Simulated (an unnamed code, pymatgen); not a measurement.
## From a powder pattern to the unit cell

A single-phase powder gives the lines below with neutrons of λ = 1 Å (absorption by In left out). It contains Ta and In.

The pattern is calculated, not measured: kinematic powder neutron diffraction, constant wavelength, bound coherent scattering lengths of natural elements, Lorentz factor 1/(sin² θ cos θ), nuclear scattering alone (pymatgen; isotropic B of 0.41 Å² (Ta) and 0.52 Å² (In)). In this Laue class inequivalent planes fall at the same angle; a line is named by one strong member, which may differ between radiations. Listed are lines of intensity 0.1 or more between 0° and 65°, the first 28.

```csv
2θ (°),d (Å),I
11.664,4.9206,8.9
22.231,2.5935,7.5
23.251,2.4812,100.0
23.452,2.4603,32.8
26.969,2.1442,74.3
29.472,1.9657,4.3
35.360,1.6463,3.0
35.497,1.6402,1.0
38.383,1.5210,36.7
38.638,1.5114,36.2
40.250,1.4532,4.7
44.802,1.3120,1.9
45.359,1.2968,26.3
45.470,1.2938,52.4
45.693,1.2878,25.9
47.536,1.2406,24.0
47.965,1.2301,7.8
49.120,1.2030,1.6
49.434,1.1958,1.6
53.172,1.1172,1.4
53.271,1.1153,2.8
55.598,1.0721,17.6
57.304,1.0428,1.2
60.434,0.9935,2.2
60.886,0.9868,29.6
61.071,0.9841,0.4
61.158,0.9828,14.7
61.430,0.9789,14.5
```

Q: What are the crystal system, the lattice parameters and the possible space groups?

A cell with hexagonal axes accounts for every line: 1/d² = 4(h² + hk + k²)/(3a²) + l²/c². Least squares over the listed lines gives 4/(3a²) = 0.144078 and 1/c² = 0.004589 Å⁻².

```
2θ (°)  1/d² obs     hkl  1/d² calc
11.664   0.04130     003    0.04130
22.231   0.14867     101    0.14867
23.251   0.16243     012    0.16243
23.452   0.16521     006    0.16521
26.969   0.21750     104    0.21750
29.472   0.25881     015    0.25881
35.360   0.36894     107    0.36894
35.497   0.37171     009    0.37171
38.383   0.43224     110    0.43224
38.638   0.43779     018    0.43778
40.250   0.47354     113    0.47354
44.802   0.58091     021    0.58090
45.359   0.59468     202    0.59467
45.470   0.59743     116    0.59744
45.693   0.60299  1 0 10    0.60299
47.536   0.64975     024    0.64974
47.965   0.66083  0 0 12    0.66083
49.120   0.69105     205    0.69104
49.434   0.69935  0 1 11    0.69936
53.172   0.80117     027    0.80118
53.271   0.80394     119    0.80395
55.598   0.87001     208    0.87001
57.304   0.91964  1 0 13    0.91963
60.434   1.01315     211    1.01314
60.886   1.02690     122    1.02691
61.071   1.03255  0 0 15    1.03254
61.158   1.03521  0 2 10    1.03522
61.430   1.04354  0 1 14    1.04354
```

Cell: a = 3.0421 Å, c = 14.7617 Å; volume 118.3 Å³.

All indices obey -h+k+l=3n, so the lattice is rhombohedrally centred (R). The space group sets no further condition on zones or rows. Absences alone leave R3, R-3, R32, R3m and R-3m; intensities must choose among them.

The lines alone don't give the cell's content. In the model, 3 formula units of TaIn fill the cell, 19.7 Å³ a site, density 12.45 g/cm³.

The structure behind the pattern is TaIn in R-3m (no. 166):

| site | atom | x | y | z |
| --- | --- | --- | --- | --- |
| 3b | Ta | 2/3 | 1/3 | 5/6 |
| 3a | In | 0 | 0 | 0 |

The structure is made up (other elements in a known structure type) and was relaxed with DFT (r2SCAN) in that symmetry; it need not be stable.

Wall times of the underlying runs (TaIn), all on 4 threads of Arm Neoverse N1, shared host:

| program | run | level | atoms | k-mesh | cutoff | wall time |
| --- | --- | --- | --- | --- | --- | --- |
| pymatgen | neutron powder pattern | – | – | – | – | 2.1 s |
| unnamed code | cell relaxation | r2SCAN | 2 | 10×10×10 | 500 eV | 21 s |

[Logs are printed without paths, hosts, clocks, repeated set-up lines and the standing remarks that a program may print on its own settings, such as how far it seeks lower states.]

[A formula made up here can match a known compound.]
